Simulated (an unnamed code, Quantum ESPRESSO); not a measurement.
# Band edges of 2H-HfBr2, 1 layer under strain, part 2 of 2

Wanted: deformation of the bands of 2H-HfBr2, 1 layer, driven from Python.

Quantum ESPRESSO 7.5; plane-wave DFT, PBE, GBRV ultrasoft pseudopotentials; geometry by the unnamed code with PAW datasets.

So far: The structure; Geometry from the unnamed code.

## Step 3: The script

Under ESM bc1 levels count from the vacuum, or from the mean of the two vacuum levels where the sheet has a dipole, so band edges at unlike strains can be compared.

Level of this step: plane-wave DFT, PBE, GBRV ultrasoft pseudopotentials (Quantum ESPRESSO 7.5).

Contents of run.py:

```python
import json
import numpy as np
from ase import Atoms
from ase.calculators.espresso import Espresso, EspressoProfile

profile = EspressoProfile(command='mpirun -n 4 pw.x -nk 4', pseudo_dir='../pseudo')
pseudopotentials = {'Br': 'br_pbe_v1.4.uspp.F.UPF', 'Hf': 'hf_pbe_v1.uspp.F.UPF'}
system = {'ecutwfc': 40, 'ecutrho': 200, 'occupations': 'smearing', 'smearing': 'fd', 'degauss': 0.002}


def calculator(name, kpts, **extra):
    data = dict(control=dict(tprnfor=True, verbosity='high', disk_io='none'),
                system=system | extra,
                electrons=dict(conv_thr=1e-09, mixing_beta=0.4, mixing_mode='plain',
                               electron_maxstep=100))
    return Espresso(profile=profile, directory=name, pseudopotentials=pseudopotentials, kpts=kpts, input_data=data)


def centre(atoms):
    z = atoms.positions[:, 2]
    atoms.positions[:, 2] -= (z.max() + z.min()) / 2  # ESM wants the slab about z = 0
    return atoms

sheet = Atoms(
    ['Br', 'Hf', 'Br'],
    scaled_positions=[
        [0.3333333333, 0.6666666667, 0.4013650058],
        [0.0000000000, 0.0000000000, 0.5000000182],
        [0.3333333333, 0.6666666667, 0.5986349759]],
    cell=[
        [3.497472010650, 0.000000000000, 0.000000000000],
        [-1.748736005325, 3.028899610248, 0.000000000000],
        [0.000000000000, 0.000000000000, 18.741539052300]],
    pbc=True)

rows = []
for strain in [-0.03, -0.015, 0.0, 0.015, 0.03]:
    atoms = sheet.copy()
    atoms.set_cell(sheet.cell.array * [[1 + strain], [1 + strain], [1]], scale_atoms=True)
    atoms = centre(atoms)
    atoms.calc = calculator(f's{strain:+.3f}', (12, 12, 1), assume_isolated='esm', esm_bc='bc1', nbnd=17)
    energy = atoms.get_potential_energy()
    levels = np.array([atoms.calc.get_eigenvalues(kpt=i) for i in range(len(atoms.calc.get_ibz_k_points()))])
    top, bottom = levels[:, 12].max(), levels[:, 13].min()
    direct = (levels[:, 13] - levels[:, 12]).min()
    rows.append([strain, energy, top, bottom, direct])
    print(f'strain {strain:+.3f}: E = {energy:.5f} eV, valence top {top:.3f}, conduction bottom {bottom:.3f}, '
          f'gap {bottom - top:.3f}, least direct gap {direct:.3f} eV')

x, energy, top, bottom, direct = np.array(rows).T
area = np.linalg.norm(np.cross(*sheet.cell[:2]))
stiffness = np.polyfit(x, energy, 2)[0] / area * 16.0218  # C11 + C12, heights clamped
print(f'valence and conduction edges move by {np.polyfit(x, top, 1)[0]:.2f} and {np.polyfit(x, bottom, 1)[0]:.2f} eV per unit biaxial strain')
print(f'C11 + C12 with clamped heights: {stiffness:.1f} N/m')
json.dump(dict(rows=rows, stiffness=stiffness), open('result.json', 'w'))
```

Launch:

```console
> OMP_NUM_THREADS=1 python run.py
```

The log of the run:

```text
strain -0.030: E = -3440.91978 eV, valence top -3.338, conduction bottom -2.541, gap 0.797, least direct gap 1.728 eV
strain -0.015: E = -3440.98017 eV, valence top -3.382, conduction bottom -2.540, gap 0.841, least direct gap 1.708 eV
strain +0.000: E = -3440.99956 eV, valence top -3.426, conduction bottom -2.543, gap 0.882, least direct gap 1.684 eV
strain +0.015: E = -3440.98172 eV, valence top -3.470, conduction bottom -2.551, gap 0.919, least direct gap 1.629 eV
strain +0.030: E = -3440.93271 eV, valence top -3.514, conduction bottom -2.565, gap 0.950, least direct gap 1.559 eV
valence and conduction edges move by -2.93 and -0.39 eV per unit biaxial strain
C11 + C12 with clamped heights: 122.9 N/m
```

The input that ASE wrote for the first run, and its log:

```
&CONTROL
   verbosity        = 'high'
   tprnfor          = .true.
   disk_io          = 'none'
   pseudo_dir       = '../pseudo'
/
&SYSTEM
   nbnd             = 17
   ecutwfc          = 40
   ecutrho          = 200
   occupations      = 'smearing'
   degauss          = 0.002
   smearing         = 'fd'
   assume_isolated  = 'esm'
   esm_bc           = 'bc1'
   ntyp             = 2
   nat              = 3
   ibrav            = 0
/
&ELECTRONS
   electron_maxstep = 100
   conv_thr         = 1e-09
   mixing_mode      = 'plain'
   mixing_beta      = 0.4
/
&IONS
/
&CELL
/
&FCP
/
&RISM
/
ATOMIC_SPECIES
Br 79.904 br_pbe_v1.4.uspp.F.UPF
Hf 178.49 hf_pbe_v1.uspp.F.UPF

K_POINTS automatic
12 12 1  0 0 0

CELL_PARAMETERS angstrom
3.39254785033050 0.00000000000000 0.00000000000000
-1.69627392516525 2.93803262194056 0.00000000000000
0.00000000000000 0.00000000000000 18.74153905230000

ATOMIC_POSITIONS angstrom
Br -0.0000000002 1.9586884147 -1.8485714242  
Hf 0.0000000000 0.0000000000 0.0000005126  
Br -0.0000000002 1.9586884147 1.8485714242
```

```text
Program PWSCF v.7.5 starts
[citation notice left out]

     Parallel version (MPI & OpenMP), running on       4 processor cores
     Number of MPI processes:                 4
     Threads/MPI process:                     1

     MPI processes distributed on     1 nodes
[... 1 line left out ...]

Warning: card &CELL ignored
Warning: card &FCP ignored
Warning: card &RISM ignored

     Current dimensions of program PWSCF are:
     Max number of different atomic species (ntypx) = 10
     Max number of k-points (npk) =  40000
     Max angular momentum in pseudopotentials (lmaxx) =  4
     Message from routine setup:
     using ibrav=0 with symmetry is DISCOURAGED, use correct ibrav instead

     K-points division:     npool     =       4
     Subspace diagonalization in iterative solution of the eigenvalue problem:
     a serial algorithm will be used

     G-vector sticks info
     --------------------
     sticks:   dense  smooth     PW     G-vecs:    dense   smooth      PW
     Sum         571     451    139                60285    43013    7201

     Using Slab Decomposition

     bravais-lattice index     =            0
     lattice parameter (alat)  =       6.4110  a.u.
     unit-cell volume          =    1260.6207 (a.u.)^3
     number of atoms/cell      =            3
     number of atomic types    =            2
     number of electrons       =        26.00
     number of Kohn-Sham states=           17
     kinetic-energy cutoff     =      40.0000  Ry
     charge density cutoff     =     200.0000  Ry
     scf convergence threshold =      1.0E-09
     mixing beta               =       0.4000
     number of iterations used =            8  plain     mixing
     Exchange-correlation= SLA  PW   PBE  PBE
                           (   1   4   3   4   0   0   0)

     Effective Screening Medium Method
     =================================
     Boundary Conditions: Vacuum-Slab-Vacuum
     total charge in unit cell        =   0.0000
     grid points for fit at edges     =        4

[... 10 lines left out ...]
     PseudoPot. # 1 for Br read from file:
     ../pseudo/br_pbe_v1.4.uspp.F.UPF
     Pseudo is Ultrasoft + core correction, Zval =  7.0
     Generated by new atomic code, or converted to UPF format
     Using radial grid of  879 points,  6 beta functions with:
                l(1) =   0
                l(2) =   0
                l(3) =   1
                l(4) =   1
                l(5) =   2
                l(6) =   2
     Q(r) pseudized with  8 coefficients,  rinner =    1.100   1.100   1.100
                                                       1.100   1.100

     PseudoPot. # 2 for Hf read from file:
     ../pseudo/hf_pbe_v1.uspp.F.UPF
     Pseudo is Ultrasoft + core correction, Zval = 12.0
     Generated by new atomic code, or converted to UPF format
     Using radial grid of  921 points,  8 beta functions with:
                l(1) =   0
[... 575 lines left out ...]

          k = 0.0000 0.0000 0.0000 (  5447 PWs)   bands (ev):

   -66.1671 -35.0694 -34.6392 -34.6392 -21.4178 -20.8710 -11.0981  -8.6713
    -7.0294  -7.0294  -6.7476  -6.7476  -4.4256  -1.9276  -1.9276  -1.5525
    -1.0489

     occupation numbers
     1.0000   1.0000   1.0000   1.0000   1.0000   1.0000   1.0000   1.0000
     1.0000   1.0000   1.0000   1.0000   1.0000   0.0000   0.0000   0.0000
     0.0000

[... 144 lines left out ...]

     the Fermi energy is    -2.9659 ev

!    total energy              =    -252.90296139 Ry
     estimated scf accuracy    <          4.2E-10 Ry
     smearing contrib. (-TS)   =      -0.00000000 Ry
     internal energy E=F+TS    =    -252.90296139 Ry

     The total energy is F=E-TS. E is the sum of the following terms:
     one-electron contribution =     735.52389405 Ry
     hartree contribution      =    -370.28019879 Ry
     xc contribution           =    -128.22260600 Ry
     ewald contribution        =    -489.92405066 Ry

     convergence has been achieved in  24 iterations

     negative rho (up, down):  1.087E-01 0.000E+00

     Forces acting on atoms (cartesian axes, Ry/au):

     atom    1 type  1   force =    -0.00000000   -0.00000000   -0.01445825
     atom    2 type  2   force =     0.00000000    0.00000000    0.00000000
     atom    3 type  1   force =     0.00000000    0.00000000    0.01445825
     The non-local contrib.  to forces
     atom    1 type  1   force =     0.00000000   -0.00000000   -0.00555227
     atom    2 type  2   force =     0.00000000    0.00000000    0.00000000
     atom    3 type  1   force =     0.00000000   -0.00000000    0.00555227
     The ionic contribution  to forces
     atom    1 type  1   force =     0.00000000   -0.00000000  -45.43837262
     atom    2 type  2   force =    -0.00000000    0.00000000    0.00000319
     atom    3 type  1   force =     0.00000000   -0.00000000   45.43836943
     The local contribution  to forces
     atom    1 type  1   force =     0.00000000   -0.00000000   45.45468581
     atom    2 type  2   force =    -0.00000000   -0.00000000   -0.00005389
     atom    3 type  1   force =     0.00000000   -0.00000000  -45.45468715
     The core correction contribution to forces
     atom    1 type  1   force =    -0.00000000    0.00000000   -0.02517141
     atom    2 type  2   force =     0.00000000   -0.00000000    0.00000366
     atom    3 type  1   force =    -0.00000000    0.00000000    0.02517141
     The Hubbard contrib.    to forces
     atom    1 type  1   force =     0.00000000    0.00000000    0.00000000
     atom    2 type  2   force =     0.00000000    0.00000000    0.00000000
     atom    3 type  1   force =     0.00000000    0.00000000    0.00000000
     The SCF correction term to forces
     atom    1 type  1   force =     0.00000000    0.00000000   -0.00005002
     atom    2 type  2   force =    -0.00000000    0.00000000   -0.00000000
     atom    3 type  1   force =     0.00000000    0.00000000    0.00005002

     Total force =     0.020447     Total SCF correction =     0.000071
     Message from routine punch:
     Nothing written, as per user request (disk_io='none')

[... 1 line left out ...]

[... 1 line left out ...]

[... 1 line left out ...]

[... 3 lines left out ...]

[... 1 line left out ...]

[... 2 lines left out ...]

[... 1 line left out ...]

[... 1 line left out ...]

=------------------------------------------------------------------------------=
   JOB DONE.
=------------------------------------------------------------------------------=
```

Numbers from this step:

| Quantity | Value |
| --- | --- |
| biaxial stiffness | 122.9 N/m |

Band edge from the vacuum level against biaxial strain:

| biaxial strain (%) | valence top (eV) | conduction bottom (eV) |
| --- | --- | --- |
| -3.00 | -3.34 | -2.54 |
| -1.50 | -3.38 | -2.54 |
| 0.00 | -3.43 | -2.54 |
| 1.50 | -3.47 | -2.55 |
| 3.00 | -3.51 | -2.56 |

Gap against biaxial strain:

```csv
biaxial strain (%),on the mesh (eV),least direct (eV)
-3.00,0.797,1.73
-1.50,0.842,1.71
0.00,0.882,1.68
1.50,0.919,1.63
3.00,0.950,1.56
```

Table of energy over the lowest by biaxial strain:

```
biaxial strain (%)  energy over the lowest (meV)
             -3.00                          79.8
             -1.50                          19.4
              0.00                             0
              1.50                          17.8
              3.00                          66.8
```

## Step 4: Running the series: PBE, PseudoDojo norm-conserving

Level of this step: plane-wave DFT, PBE, PseudoDojo norm-conserving pseudopotentials (Quantum ESPRESSO 7.5).

run.py, as its differences from the input of step 3:

```diff
@@ -6,4 +6,4 @@
 profile = EspressoProfile(command='mpirun -n 4 pw.x -nk 4', pseudo_dir='../pseudo')
-pseudopotentials = {'Br': 'br_pbe_v1.4.uspp.F.UPF', 'Hf': 'hf_pbe_v1.uspp.F.UPF'}
-system = {'ecutwfc': 40, 'ecutrho': 200, 'occupations': 'smearing', 'smearing': 'fd', 'degauss': 0.002}
+pseudopotentials = {'Br': 'Br.dojo-sr-pbe-0.4.1-standard.upf', 'Hf': 'Hf.dojo-sr-pbe-0.4.1-standard.upf'}
+system = {'ecutwfc': 50, 'ecutrho': 200, 'occupations': 'smearing', 'smearing': 'fd', 'degauss': 0.002}
```

Launch:

```console
> OMP_NUM_THREADS=1 python run.py
```

The log of the run:

```text
strain -0.030: E = -2394.65862 eV, valence top -3.323, conduction bottom -2.519, gap 0.804, least direct gap 1.734 eV
strain -0.015: E = -2394.71719 eV, valence top -3.367, conduction bottom -2.519, gap 0.849, least direct gap 1.715 eV
strain +0.000: E = -2394.73460 eV, valence top -3.412, conduction bottom -2.523, gap 0.889, least direct gap 1.691 eV
strain +0.015: E = -2394.71561 eV, valence top -3.456, conduction bottom -2.532, gap 0.925, least direct gap 1.635 eV
strain +0.030: E = -2394.66454 eV, valence top -3.502, conduction bottom -2.546, gap 0.956, least direct gap 1.564 eV
valence and conduction edges move by -2.98 and -0.45 eV per unit biaxial strain
C11 + C12 with clamped heights: 122.8 N/m
```

This step gave:

* biaxial stiffness: 122.8 N/m

The band edge from the vacuum level by biaxial strain:

```
biaxial strain (%)  valence top (eV)  conduction bottom (eV)
             -3.00             -3.32                   -2.52
             -1.50             -3.37                   -2.52
              0.00             -3.41                   -2.52
              1.50             -3.46                   -2.53
              3.00             -3.50                   -2.55
```

The gap by biaxial strain:

```csv
biaxial strain (%),on the mesh (eV),least direct (eV)
-3.00,0.804,1.73
-1.50,0.849,1.72
0.00,0.889,1.69
1.50,0.925,1.63
3.00,0.956,1.56
```

Energy over the lowest against biaxial strain:

| biaxial strain (%) | energy over the lowest (meV) |
| --- | --- |
| -3.00 | 76.0 |
| -1.50 | 17.4 |
| 0.00 | 0 |
| 1.50 | 19.0 |
| 3.00 | 70.1 |

## Step 5: The arithmetic

Under equal strain ε in the plane, E = A (C11 + C12) ε². From the points at ±1.5 %: d²E/dε² = (19.39 + 17.84 − 2 × 0.00) meV / 0.015² = 165 eV, and 165/(2 × 10.593 Å²) × 16.02 = 125 N/m.

## Step 6: Results

```yaml
c11_c12_heights_clamped_pbe_gbrv_ultrasoft: 123 N/m
gap_on_the_mesh_at_zero_strain_pbe_gbrv_ultrasoft: 0.88 eV
valence_top_below_the_vacuum_at_zero_strain_pbe_gbrv_ultrasoft: 3.43 eV
shift_of_the_valence_top_per_unit_biaxial_strain_pbe_gbrv_ultrasoft: -2.9 eV
shift_of_the_conduction_bottom_per_unit_biaxial_strain_pbe_gbrv_ultrasoft: -0.4 eV
c11_c12_heights_clamped_pbe_pseudodojo_norm_conserving: 123 N/m
gap_on_the_mesh_at_zero_strain_pbe_pseudodojo_norm_conserving: 0.89 eV
valence_top_below_the_vacuum_at_zero_strain_pbe_pseudodojo_norm_conserving: 3.41 eV
shift_of_the_valence_top_per_unit_biaxial_strain_pbe_pseudodojo_norm_conserving: -3.0 eV
shift_of_the_conduction_bottom_per_unit_biaxial_strain_pbe_pseudodojo_norm_conserving: -0.5 eV
```

In words: The sheet's biaxial stiffness comes to 123 N/m and its gap at zero strain to 0.88 eV (PBE, GBRV ultrasoft). From −3 % to +3 % the gap on the mesh goes from 0.80 to 0.95 eV; it is indirect at every strain. Heights are clamped under strain, which makes a sheet with several atomic planes too stiff. Semilocal gaps are too small. Spin-orbit coupling is left out; depending on the atoms that carry the levels of interest, it can split and shift them by tenths of an eV to an eV or more.

[Logs are printed without paths, hosts, clocks, repeated set-up lines and the standing remarks that a program may print on its own settings, such as how far it seeks lower states.]

[Hosts, paths, dates, database ids (printed as entryN), source tags and the programs' standing remarks are cut or masked in the printed files.]

[Maps of the electrostatic potential energy from the unnamed code leave out the sawtooth potential of an applied field or a dipole correction, so their vacuum need not be flat; planar profiles and work functions include it.]
